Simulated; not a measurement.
## 2H-WSSe monolayer: dipole of the cell against applied field, fitted and tested on a withheld row

System: 2H-WSSe monolayer, 1 Se, 1 W and 1 S in the cell. Cell as run: a = 3.218, b = 3.218, c = 21.261 Å, angles 90.0, 90.0, 120.0°, 3 atoms. From the study “2H-WSSe monolayer in a perpendicular field”.

Method: plane-wave DFT, PBE-D4, built-in PAW; response to a field along the normal, atoms held. Semilocal functionals give gaps that are too small, and excitons are not included. Spin-orbit coupling is left out, which matters for the bands of elements this heavy.

Computed values, one withheld:

| applied field (V/Å) | dipole of the cell (e·Å) |
| --- | --- |
| -0.2 | -0.0899 |
| -0.1 | -0.0634 |
| 0 | -0.0368 |
| 0.1 | -0.0102 |
| 0.2 | 0.0164 |
| 0.35 | ? |

**Question.** What dipole of the cell should the row at applied field = 0.35 V/Å hold? Fit a suitable law to the other rows.

**Law.** In a weak field the induced dipole is proportional to the field, so the points should lie on a straight line whose intercept is the permanent dipole. In symbols, p = c0 + c1 F, with dipole of the cell in e·Å.

**Fit.** Least squares on 5 rows: the means are -5.5511e-18 for F and -0.03678 for the value; the sums about the means are Sxx = 0.1 and Sxy = 0.02658. So c1 = Sxy/Sxx = 0.2658 and c0 = -0.03678 − c1 × (-5.5511e-18) = -0.03678.

```
applied field (V/Å)  computed       fit  computed − fit
               -0.2   -0.0899  -0.08994         0.00004
               -0.1   -0.0634  -0.06336        -0.00004
                  0   -0.0368  -0.03678        -0.00002
                0.1   -0.0102  -0.01020         0.00000
                0.2    0.0164   0.01638         0.00002
```

The slope, 0.266 e Å²/V, is the response of the cell; times 14.40 eV Å it is a polarisability volume α of 3.83 Å³. Over the cell's area of 8.971 Å², 4πα/A = 5.36 Å, which in a slab model is d (1 − 1/ε).

**Prediction.** At applied field = 0.35 V/Å the law predicts 0.05625 e·Å. The computed value is 0.0563 e·Å, within one unit of its last digit of the prediction. The row lies beyond the fitted rows, so this is an extrapolation. The miss is of the size of the rounding of the printed values.

Measured cost of this study's runs, whether or not they are used above (PBE-D4, WSeS, 3 atoms, k-mesh 18×18×1, cutoff 420 eV), all on 2 threads of Intel Xeon 6975P-C (Granite Rapids), shared host:

| run | runs | wall time |
| --- | --- | --- |
| SCF, bands and DOS | 2 | 21 s each |
| SCF and bands | 4 | 11 to 12 s each |

[Logs are printed without paths, hosts, clocks, repeated set-up lines and the standing remarks that a program may print on its own settings, such as how far it seeks lower states.]

[Hosts, paths, dates, database ids (printed as entryN), source tags and the programs' standing remarks are cut or masked in the printed files.]

[Maps of the electrostatic potential energy from the program leave out the sawtooth potential of an applied field or a dipole correction, so their vacuum need not be flat; planar profiles and work functions include it.]
